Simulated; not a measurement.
**Simulated STM of Cr monolayer on Ni(100), started antiferromagnetic**

Aim: Tersoff-Hamann images and vacuum spectra of Cr monolayer on Ni(100), started antiferromagnetic.

Program: an electronic-structure code. Level of theory: plane-wave DFT, PBE, built-in PAW, in the first sound run; inputs show where later runs differ. Results are calculated unless marked as measured.

## 1. The structure

The cell holds 10 atoms: 8 Ni and 2 Cr. Its edges and angles: a = 3.520 Å, b = 3.520 Å, c = 24.040 Å, α = 90.0°, β = 90.0°, γ = 90.0°. Vacuum lies along c.

As a file:

```cif
data_structure
_symmetry_space_group_name_H-M 'P 1'
_symmetry_Int_Tables_number 1
_cell_length_a 3.5200
_cell_length_b 3.5200
_cell_length_c 24.0400
_cell_angle_alpha 90.000
_cell_angle_beta 90.000
_cell_angle_gamma 90.000
_cell_volume 297.87
loop_
_atom_site_label
_atom_site_type_symbol
_atom_site_fract_x
_atom_site_fract_y
_atom_site_fract_z
_atom_site_occupancy
Ni1 Ni 0.00000 0.00000 0.35358 1
Ni2 Ni 0.50000 0.50000 0.35358 1
Ni3 Ni 0.00000 0.50000 0.42679 1
Ni4 Ni 0.50000 0.00000 0.42679 1
Ni5 Ni 0.00000 0.00000 0.50000 1
Ni6 Ni 0.50000 0.50000 0.50000 1
Ni7 Ni 0.00000 0.50000 0.57321 1
Ni8 Ni 0.50000 0.00000 0.57321 1
Cr9 Cr 0.00000 0.00000 0.64642 1
Cr10 Cr 0.50000 0.50000 0.64642 1
```

## 2. Relaxing the slab

The structure is relaxed first, because levels and dipoles at a surface follow the positions of the outer atoms.

input.yaml reads:

```yaml
crystal:
  lattice:
    - [3.52, 0.0, 0.0]
    - [0.0, 3.52, 0.0]
    - [0.0, 0.0, 24.04]
  atoms:
    - { symbol: Ni, position: [0.0, 0.0, 0.353577371], spin: 0.7 }
    - { symbol: Ni, position: [0.5, 0.5, 0.353577371], spin: 0.7 }
    - { symbol: Ni, position: [0.0, 0.5, 0.4267886855], spin: 0.7 }
    - { symbol: Ni, position: [0.5, 0.0, 0.4267886855], spin: 0.7 }
    - { symbol: Ni, position: [0.0, 0.0, 0.5], spin: 0.7 }
    - { symbol: Ni, position: [0.5, 0.5, 0.5], spin: 0.7 }
    - { symbol: Ni, position: [0.0, 0.5, 0.5732113145], spin: 0.7 }
    - { symbol: Ni, position: [0.5, 0.0, 0.5732113145], spin: 0.7 }
    - { symbol: Cr, position: [0.0, 0.0, 0.646422629], spin: 3.0 }
    - { symbol: Cr, position: [0.5, 0.5, 0.646422629], spin: -3.0 }
magnetization:
  spin_polarized: true
kpoints:
  mp_grid: { grid: [8, 8, 1] }
hamiltonian:
  xc: pbe
scf:
  occupations: { method: fermi_dirac, width: 0.1 }
  convergence: { dr2_threshold: 1.0e-08 }
efield:
  axis: 3
  dipole_correction: true
  ramp_position: 0.97
  ramp_width: 0.06
relax:
  f_tol: 0.015
  max_steps: 90
  constraints: [{ sites: [0, 1, 2, 3] }]
output:
  write_potential: true
  write_density: true
  volumetric_format: npy
```

On the command line:

```
$ dft run input.yaml --threads 4 --pin off --max-ram 12288MiB --backend cpu --events-out ev --progress --plain --runs-dir out
```

Numbers of over 12 decimals in the logs are rounded to 6 here.

What it wrote:

```text
Engine: dft, aarch64-unknown-linux-gnu
Pseudopotentials: kind: paw
Pseudopotential: Ni, paw, valence charge 18, recommended cutoff 420 eV (normal), Ni.paw
Pseudopotential: Cr, paw, valence charge 14, recommended cutoff 420 eV (normal), Cr.paw
Functional definition: PBE
  parameter kappa = 0.804
  parameter beta = 0.066725
  exchange = pbe_x(kappa = kappa, mu = beta*pi^2/3)
  correlation = pbe_c(beta = beta)
Crystal: 10 atoms, lattice volume = 297.865 Å³
Basis set: ecut = 420 eV, 5829 PW (Γ), exchange–correlation on 48×48×324 points (8 copies of the dense FFT grid, shifted against one another)
Bands: 111, of which v1, the nominal top of the filled ones, is band 86 counted from 1 (85 counted from 0)
Symmetry: 8 space group operations
k-points: 15 of 64
Non-local potential: Ni, projectors of the file, l = 0: 3, l = 1: 2, l = 2: 3, l = 3: 1
Non-local potential: Cr, projectors of the file, l = 0: 3, l = 1: 2, l = 2: 3, l = 3: 1
PAW form: soft (Blöchl's): semilocal exchange-correlation on the pseudo side does not see the compensation charge
PAW one-centre angular grid: Ni, 590 points (default); XC on 64 Gauss nodes
PAW one-centre angular grid: Cr, 590 points (default); XC on 64 Gauss nodes
Initial density: superposition of atomic densities (neutral atoms: chi_scale 0, normalization atom)
Starting moments: Σ|m| = 11.6 μB on 10 of 10 sites
Initial wavefunctions: pseudopotential atomic-orbital guess
Functional: x = pbe(κ = 0.804, μ = 0.219515), c = pbe(β = 0.066725)
SCF iter   1: F=—  HF=-53463.047956 eV  |F-HF|=—  |Δ(HF+E_count)|=         —  Δρ=3.73e-2 (↑3.40e-2 ↓3.73e-2)  dr2=4.02e1  dr2_m=6.06e-1  M=5.368 μB ∫|m|=10.106 μB  β_m=1.00  ethr=3.10e-3  p=0.000 e·Å  D=6.61e-8 V/Å  ΔV_dip=-0.00 eV  dr2_dipole=5.22e0  V_vac-E_F(+/−)=6.95/6.95 eV  ⟨swp⟩=8.6  Hψ=16109  notcnv=0  defer=125
Mixer restart at iter 1: flushing history
efield: sawtooth ramp at fractional position 0.9700 (set: `efield.ramp_position`, or a place that a band, a saddle search or an elastic batch's reference lends), width 0.0600; the density the first Hamiltonian is built on has a dipole p = 0.000 e·Å; the dipole correction subtracts the counter field D = 6.61e-8 V/Å, which shifts the + side's vacuum level by -0.00 eV against the − side's; the planar-averaged density in the ramp window peaks in size at 2.4e-5 e/Å³
preconditioner: auto → LDOS  [metal: Δε(μ)=0.003 eV  Ē_g=6.934 eV  σ=0.100 eV  W_gap=0.01  n_scr=70 (ndim 8)  ℏωp=20.6 eV  f_vac=0.567  D(μ)=17.78/eV (n_scr^D=176)]
spin=Collinear: LDOS preconditioning applied to the charge; magnetization (m = ρ↑ − ρ↓) channel mixes plain (no charge-response kernel on spin).
SCF iter   2: F=—  HF=-53461.817195 eV  |F-HF|=—  |Δ(HF+E_count)|=    1.23e0  Δρ=2.37e-2 (↑2.37e-2 ↓2.29e-2)  dr2=1.12e1  dr2_m=7.27e-2  M=5.243 μB ∫|m|=10.441 μB  β_m=0.33  ethr=3.10e-3  p=0.003 e·Å  D=1.87e-3 V/Å  ΔV_dip=-0.04 eV  dr2_dipole=1.77e0  V_vac-E_F(+/−)=6.09/6.14 eV  ⟨swp⟩=3.1  Hψ=6094  notcnv=0  defer=264
density mixer auto → msr1: a metal under ldos (density of states about μ 3.57 of a free-electron gas's, 70 screened modes)
SCF iter   3: F=—  HF=-53465.782234 eV  |F-HF|=—  |Δ(HF+E_count)|=    3.97e0  Δρ=9.89e-3 (↑9.86e-3 ↓9.89e-3)  dr2=1.58e0  dr2_m=1.35e-1  M=5.253 μB ∫|m|=10.632 μB  β_m=0.37  ethr=3.10e-3  p=0.001 e·Å  D=3.26e-4 V/Å  ΔV_dip=-0.01 eV  dr2_dipole=3.44e-1  V_vac-E_F(+/−)=5.58/5.59 eV  ⟨swp⟩=2.5  Hψ=5371  notcnv=0  defer=261
SCF iter   4: F=—  HF=-53468.038404 eV  |F-HF|=—  |Δ(HF+E_count)|=    2.26e0  Δρ=9.43e-3 (↑7.45e-3 ↓9.43e-3)  dr2=2.88e-1  dr2_m=9.97e-2  M=5.146 μB ∫|m|=10.650 μB  β_m=0.53  ethr=9.18e-4  p=0.004 e·Å  D=2.18e-3 V/Å  ΔV_dip=-0.05 eV  dr2_dipole=3.07e-3  V_vac-E_F(+/−)=5.21/5.26 eV  ⟨swp⟩=2.5  Hψ=4586  notcnv=0  defer=226
SCF iter   5: F=—  HF=-53469.208344 eV  |F-HF|=—  |Δ(HF+E_count)|=         —  Δρ=1.09e-2 (↑6.38e-3 ↓1.09e-2)  dr2=1.17e-1  dr2_m=1.85e-1  M=4.761 μB ∫|m|=10.554 μB  β_m=0.53  ethr=1.68e-4  p=-0.001 e·Å  D=-8.02e-4 V/Å  ΔV_dip=0.02 eV  dr2_dipole=1.99e-3  V_vac-E_F(+/−)=5.08/5.06 eV  ⟨swp⟩=3.5  Hψ=7825  notcnv=0  defer=223
SCF iter   6: F=—  HF=-53469.279995 eV  |F-HF|=—  |Δ(HF+E_count)|=   7.17e-2  Δρ=5.57e-3 (↑3.87e-3 ↓5.57e-3)  dr2=3.07e-2  dr2_m=5.57e-2  M=4.606 μB ∫|m|=10.381 μB  β_m=0.77  ethr=6.78e-5  p=-0.002 e·Å  D=-1.45e-3 V/Å  ΔV_dip=0.03 eV  dr2_dipole=3.21e-4  V_vac-E_F(+/−)=5.01/4.97 eV  ⟨swp⟩=2.1  Hψ=5661  notcnv=0  defer=231
SCF iter   7: F=—  HF=-53469.317515 eV  |F-HF|=—  |Δ(HF+E_count)|=   3.75e-2  Δρ=5.59e-3 (↑3.26e-3 ↓5.59e-3)  dr2=1.35e-1  dr2_m=6.40e-3  M=4.548 μB ∫|m|=10.361 μB  β_m=0.58  ethr=1.79e-5  p=-0.002 e·Å  D=-1.40e-3 V/Å  ΔV_dip=0.03 eV  dr2_dipole=7.39e-4  V_vac-E_F(+/−)=4.95/4.92 eV  ⟨swp⟩=2.8  Hψ=6506  notcnv=0  defer=239
SCF iter   8: F=—  HF=-53469.275167 eV  |F-HF|=—  |Δ(HF+E_count)|=   4.23e-2  Δρ=1.23e-3 (↑1.23e-3 ↓8.79e-4)  dr2=4.36e-3  dr2_m=1.57e-3  M=4.518 μB ∫|m|=10.274 μB  β_m=0.55  ethr=1.79e-5  p=-0.003 e·Å  D=-1.61e-3 V/Å  ΔV_dip=0.04 eV  dr2_dipole=1.11e-4  V_vac-E_F(+/−)=4.93/4.90 eV  ⟨swp⟩=2.7  Hψ=6725  notcnv=0  defer=237
SCF iter   9: F=—  HF=-53469.274601 eV  |F-HF|=—  |Δ(HF+E_count)|=   5.66e-4  Δρ=4.99e-4 (↑4.99e-4 ↓4.73e-4)  dr2=5.29e-4  dr2_m=4.94e-4  M=4.526 μB ∫|m|=10.276 μB  β_m=0.70  ethr=2.53e-6  p=-0.003 e·Å  D=-1.70e-3 V/Å  ΔV_dip=0.04 eV  dr2_dipole=1.35e-5  V_vac-E_F(+/−)=4.93/4.89 eV  ⟨swp⟩=3.1  Hψ=6324  notcnv=0  defer=237
SCF iter  10: F=—  HF=-53469.274539 eV  |F-HF|=—  |Δ(HF+E_count)|=   6.14e-5  Δρ=3.99e-4 (↑2.41e-4 ↓3.99e-4)  dr2=6.03e-4  dr2_m=6.75e-5  M=4.528 μB ∫|m|=10.278 μB  β_m=0.63  ethr=3.08e-7  p=-0.002 e·Å  D=-1.38e-3 V/Å  ΔV_dip=0.03 eV  dr2_dipole=2.00e-5  V_vac-E_F(+/−)=4.93/4.90 eV  ⟨swp⟩=2.4  Hψ=6157  notcnv=0  defer=231
SCF iter  11: F=—  HF=-53469.274462 eV  |F-HF|=—  |Δ(HF+E_count)|=   7.75e-5  Δρ=1.55e-4 (↑9.15e-5 ↓1.55e-4)  dr2=4.72e-5  dr2_m=2.85e-5  M=4.525 μB ∫|m|=10.274 μB  β_m=0.57  ethr=3.08e-7  p=-0.003 e·Å  D=-1.69e-3 V/Å  ΔV_dip=0.04 eV  dr2_dipole=2.10e-7  V_vac-E_F(+/−)=4.93/4.89 eV  ⟨swp⟩=2.0  Hψ=5170  notcnv=0  defer=232
SCF iter  12: F=—  HF=-53469.274491 eV  |F-HF|=—  |Δ(HF+E_count)|=   2.91e-5  Δρ=2.79e-5 (↑2.79e-5 ↓2.77e-5)  dr2=8.65e-6  dr2_m=1.06e-6  M=4.522 μB ∫|m|=10.270 μB  β_m=0.61  ethr=2.74e-8  p=-0.003 e·Å  D=-1.65e-3 V/Å  ΔV_dip=0.04 eV  dr2_dipole=2.32e-6  V_vac-E_F(+/−)=4.93/4.89 eV  ⟨swp⟩=2.9  Hψ=6187  notcnv=0  defer=232
[...]
SCF iter  12: F=—  HF=-53469.322362 eV  |F-HF|=—  |Δ(HF+E_count)|=   9.15e-9  Δρ=7.98e-7 (↑7.98e-7 ↓3.28e-7)  dr2=1.84e-9  dr2_m=5.60e-10  M=4.665 μB ∫|m|=10.691 μB  β_m=0.72  ethr=1.70e-11  p=-0.002 e·Å  D=-1.00e-3 V/Å  ΔV_dip=0.02 eV  dr2_dipole=3.83e-10  V_vac-E_F(+/−)=4.91/4.89 eV  ⟨swp⟩=2.1  Hψ=4634  notcnv=0  defer=235
SCF iter  13: F=-53469.322362 eV  HF=-53469.322362 eV  |F-HF|=4.42e-9  |Δ(HF+E_count)|=   3.60e-9  Δρ=6.17e-7 (↑2.45e-7 ↓6.17e-7)  dr2=3.78e-9  dr2_m=1.76e-10  M=4.665 μB ∫|m|=10.691 μB  ethr=1.07e-12  p=-0.002 e·Å  D=-9.99e-4 V/Å  ΔV_dip=0.02 eV  dr2_dipole=1.16e-9  V_vac-E_F(+/−)=4.91/4.89 eV  ⟨swp⟩=6.0  Hψ=20209  notcnv=0
SCF 3 converged in 13 iterations: F = -53469.322362 eV  dr2 = 3.78e-9
relax step   3: F+E_penalty+E_count = -53469.32236248 eV  Δ(F+E_penalty+E_count) = -1.700e-2 eV  max|allowed force component| = 4.738e-2 eV/Å  Δτ_max = 0.0630 Å  (13 SCF iters, accepted)
[...]
relax step   4: F+E_penalty+E_count = -53469.32260911 eV  Δ(F+E_penalty+E_count) = -2.466e-4 eV  max|allowed force component| = 2.175e-2 eV/Å  Δτ_max = 0.0034 Å  (11 SCF iters, accepted)
[...]
relax step   5: F+E_penalty+E_count = -53469.32265434 eV  Δ(F+E_penalty+E_count) = -4.523e-5 eV  max|allowed force component| = 3.435e-3 eV/Å  Δτ_max = 0.0019 Å  (9 SCF iters, accepted)
[...]
relax step   6: F+E_penalty+E_count = -53469.32265512 eV  Δ(F+E_penalty+E_count) = -7.802e-7 eV  max|allowed force component| = 3.281e-4 eV/Å  Δτ_max = 0.0003 Å  (7 SCF iters, accepted)
SCF iter   1: F=—  HF=-53469.322655 eV  |F-HF|=—  |Δ(HF+E_count)|=         —  Δρ=1.22e-6 (↑1.22e-6 ↓1.10e-6)  dr2=4.74e-9  dr2_m=2.23e-9  M=4.676 μB ∫|m|=10.721 μB  β_m=1.00  ethr=5.81e-11  p=-0.002 e·Å  D=-9.55e-4 V/Å  ΔV_dip=0.02 eV  dr2_dipole=1.68e-10  V_vac-E_F(+/−)=4.91/4.89 eV  ⟨swp⟩=3.8  Hψ=9163  notcnv=0  defer=244
efield: sawtooth ramp at fractional position 0.9700 (set: `efield.ramp_position`, or a place that a band, a saddle search or an elastic batch's reference lends), width 0.0600; the density the first Hamiltonian is built on has a dipole p = -0.002 e·Å; the dipole correction subtracts the counter field D = -9.55e-4 V/Å, which shifts the + side's vacuum level by +0.02 eV against the − side's; the planar-averaged density in the ramp window peaks in size at 3.7e-5 e/Å³
spin=Collinear: LDOS preconditioning applied to the charge; magnetization (m = ρ↑ − ρ↓) channel mixes plain (no charge-response kernel on spin).
SCF iter   2: F=-53469.322655 eV  HF=-53469.322655 eV  |F-HF|=4.79e-9  |Δ(HF+E_count)|=  2.55e-10  Δρ=7.90e-7 (↑5.80e-7 ↓7.90e-7)  dr2=6.09e-9  dr2_m=2.78e-10  M=4.676 μB ∫|m|=10.721 μB  ethr=2.76e-12  p=-0.002 e·Å  D=-9.55e-4 V/Å  ΔV_dip=0.02 eV  dr2_dipole=5.30e-10  V_vac-E_F(+/−)=4.91/4.89 eV  ⟨swp⟩=6.6  Hψ=21416  notcnv=0
SCF 7 converged in 2 iterations: F = -53469.322655 eV  dr2 = 6.09e-9
relax step   7: F+E_penalty+E_count = -53469.32265513 eV  Δ(F+E_penalty+E_count) = -7.400e-9 eV  max|allowed force component| = 1.018e-4 eV/Å  Δτ_max = 0.0000 Å  (2 SCF iters, accepted)
NSCF: frozen V_eff on 15 k-points
the band table was solved once a step of the walk had ended and its energy, with any forces and stress, was formed, with the checks that follow a solve (17594 applications of the Hamiltonian). They found nothing against the state; the energy, forces and stress were not computed again (output.eigenvalues in the input reference)
WARN: The output density's exchange-correlation potential varies sharply where the density is thin. Do not read a vacuum level from v_tot or v_xc, or from such a field of the output density. On a cell that repeats whose density bears no net charge and no dipole along the vacuum's axis use v_es (v_loc + v_h of the components); under efield.dipole_correction with no amplitude use v_es + v_field, which holds any externa [...]
SCF converged after 2 iterations
Stability not checked: this state was not tested for a lower state beside it, because the mixer in use, unlike msr1, does not test its closes by its own steps (another_mixer; see scf.mixing.algorithm and scf.lower_state_search)
Magnetization: 4.6757 μB (88.3379 up, 83.6621 down)
Absolute magnetization: 10.7257 μB (∫|ρ↑−ρ↓|, with the PAW one-centre terms)
Spin contamination: 2.4084 ħ² per cell (⟨S²⟩ above its minimum at these occupations)
Per-site moments (μB) at R_I (Å): [(0.794166, 1.026719), (0.750949, 1.026719), (0.696710, 1.025646), (0.696710, 1.025646), (0.597717, 1.025646), (0.613534, 1.026726), (0.365885, 1.026719), (0.365885, 1.026719), (2.519683, 1.026722), (-2.478098, 1.026722)]
Free energy (F): -53469.322655 eV
Harris-Foulkes:  -53469.322655 eV  (|F-HF|=4.79e-9)
Internal energy: -53468.805747 eV  (E = F + TS)
E sigma→0 (E₀):  -53469.064201 eV
Entropy (-TS):   -0.516908 eV (-51.691 meV/atom)
Fermi energy:    3.836639 eV
Dipole field:    D = -0.000980 V/Å  (p = -0.001613 e·Å, saw-weighted, corrected)
Work function:   Φ+ = 4.9134 eV   Φ− = 4.8899 eV
Levels:          The Fermi level and band energies are counted from a zero that moves with the ramp; work functions are not
--- Per-component energies (eV) ---
  E_band       = -5025.554582
  E_kinetic    = 2938.493815
  E_local      = -389432.037644  (includes V_loc(G=0)·N_el)
  E_nonlocal   = 5258.548308
  E_hartree    = 191066.330483
  E_xc         = -950.275493
  E_vxc        = -1220.780688  (∫ρ·V_xc dr)
  E_paw        = -15440.737086  (= ΣΔE_a)
  E_vpaw       = -4702.408115  (= ΣTr[D̂ρ^β])
  E_aug_tail   = 0.004825  (compensation charges beyond the density's cutoff)
  E_efield     = 0.000001  (sawtooth field / dipole correction)
  E_vefield    = -0.024136  (∫n·V_field dr)
  E_ewald      = 153090.867045
  E_smearing   = -0.516908  (= −TS)
  E_closure    = 0.000000  (closes the sum)
  Σ components = -53469.322655   (vs F -53469.322655, Δ=0.00e0)
--- Forces (eV/Å), atoms counted from 1 ---
  atom   1  Ni    -0.00000000     0.00000000     0.31895946
  atom   2  Ni     0.00000000     0.00000000     0.32795358
  atom   3  Ni    -0.00000000     0.00000000    -0.32347028
  atom   4  Ni     0.00000000     0.00000000    -0.32347028
  atom   5  Ni     0.00000000     0.00000000    -0.00010182
  atom   6  Ni     0.00000000     0.00000000     0.00007145
  atom   7  Ni     0.00000000     0.00000000     0.00002847
  atom   8  Ni     0.00000000     0.00000000     0.00002847
  atom   9  Cr    -0.00000000     0.00000000    -0.00002091
  atom  10  Cr    -0.00000000     0.00000000     0.00000883
  max |Σ_I F_I| component: 1.30e-5 eV/Å
--- Band table (eV; the first three rows and the last of 30) ---
  k-point 0 ↑: bands = [... 82 lower, 3.3708, 3.3808, 3.4427, 3.6081, 3.6081, 3.6267, 3.6283, 4.0859, ... 21 higher]
  k-point 1 ↑: bands = [... 82 lower, 3.2962, 3.3117, 3.3317, 3.4455, 3.4616, 3.5073, 3.7231, 4.2805, ... 21 higher]
  k-point 2 ↑: bands = [... 82 lower, 3.1667, 3.2108, 3.2135, 3.2949, 3.3480, 3.5581, 3.7820, 4.3923, ... 21 higher]
  k-point 14 ↓: bands = [... 82 lower, 3.9883, 3.9883, 4.0391, 4.0953, 4.1868, 4.1868, 4.3091, 5.1277, ... 21 higher]
--- Relaxed structure (7 steps of the walk, 7 accepted, 0 SCFs on fresh bases) ---
  F+E_penalty+E_count = -53469.32265513 eV   max|allowed force component| = 1.018e-4 eV/Å
  atoms:
    - { symbol: Ni, position: [0.0, 0.0, 0.353577371] }
    - { symbol: Ni, position: [0.500000, 0.500000, 0.353577371] }
    - { symbol: Ni, position: [0.0, 0.500000, 0.4267886855] }
    - { symbol: Ni, position: [0.500000, 0.0, 0.4267886855] }
    - { symbol: Ni, position: [0, 0.0, 0.499847] }
    - { symbol: Ni, position: [0.500000, 0.500000, 0.500216] }
    - { symbol: Ni, position: [0, 0.500000, 0.573733] }
    - { symbol: Ni, position: [0.500000, 0.0, 0.573733] }
    - { symbol: Cr, position: [0, 0.0, 0.650838] }
    - { symbol: Cr, position: [0.500000, 0.500000, 0.651081] }
```

Elapsed: 4.2 min, on 4 threads of Arm Neoverse V1, shared host; peak memory 1.4 GiB; 17 min of CPU time.

Relaxation path:

| step | energy less that of the first step (eV) | largest force component (eV/Å) |
| --- | --- | --- |
| 1 | 0.0000 | 0.5217 |
| 2 | -0.0309 | 0.3047 |
| 3 | -0.0479 | 0.0474 |
| 4 | -0.0481 | 0.0218 |
| 5 | -0.0482 | 0.0034 |
| 6 | -0.0482 | 0.0003 |
| 7 | -0.0482 | 0.0001 |

The run keeps the 8 symmetry operations that it works with, so distortions that break them were not tested.

The atoms that moved most (Å):

| atom | dx | dy | dz | length |
| --- | --- | --- | --- | --- |
| Cr10 | 0.000 | 0.000 | 0.112 | 0.112 |
| Cr9 | 0.000 | 0.000 | 0.106 | 0.106 |
| Ni7 | 0.000 | 0.000 | 0.013 | 0.013 |
| Ni8 | 0.000 | 0.000 | 0.013 | 0.013 |
| Ni6 | 0.000 | 0.000 | 0.005 | 0.005 |

Final coordinates:

```cif
data_structure
_symmetry_space_group_name_H-M 'P 1'
_symmetry_Int_Tables_number 1
_cell_length_a 3.5200
_cell_length_b 3.5200
_cell_length_c 24.0400
_cell_angle_alpha 90.000
_cell_angle_beta 90.000
_cell_angle_gamma 90.000
_cell_volume 297.87
loop_
_atom_site_label
_atom_site_type_symbol
_atom_site_fract_x
_atom_site_fract_y
_atom_site_fract_z
_atom_site_occupancy
Ni1 Ni 0.00000 0.00000 0.35358 1
Ni2 Ni 0.50000 0.50000 0.35358 1
Ni3 Ni 0.00000 0.50000 0.42679 1
Ni4 Ni 0.50000 0.00000 0.42679 1
Ni5 Ni 0.00000 0.00000 0.49985 1
Ni6 Ni 0.50000 0.50000 0.50022 1
Ni7 Ni 0.00000 0.50000 0.57373 1
Ni8 Ni 0.50000 0.00000 0.57373 1
Cr9 Cr 0.00000 0.00000 0.65084 1
Cr10 Cr 0.50000 0.50000 0.65108 1
```

Numbers from this step:

```yaml
energy_at_zero_smearing: -53469.0642 eV
total_moment: 4.676 μB
work_function_upper_face: 4.913 eV
work_function_lower_face: 4.890 eV
dipole_along_the_normal: -0.001613 e·Å
step_between_the_vacuum_levels: 0.02356 eV
```

Site moment by atom:

| atom | site moment (μB) |
| --- | --- |
| Ni1 | 0.79 |
| Ni2 | 0.75 |
| Ni3 | 0.70 |
| Ni4 | 0.70 |
| Ni5 | 0.60 |
| Ni6 | 0.61 |
| Ni7 | 0.37 |
| Ni8 | 0.37 |
| Cr9 | 2.52 |
| Cr10 | -2.48 |

The relaxation took 7 steps and lowered the energy by 0.048 eV; the largest force on the free atoms ends at 1.0e-4 eV/Å.

The work function of the upper face is 4.91 eV.

(Part 1 of 5 ends here.)

[Logs are printed without paths, hosts, clocks, repeated set-up lines and the standing remarks that a program may print on its own settings, such as how far it seeks lower states.]

[Hosts, paths, dates, database ids (printed as entryN), source tags and the programs' standing remarks are cut or masked in the printed files.]
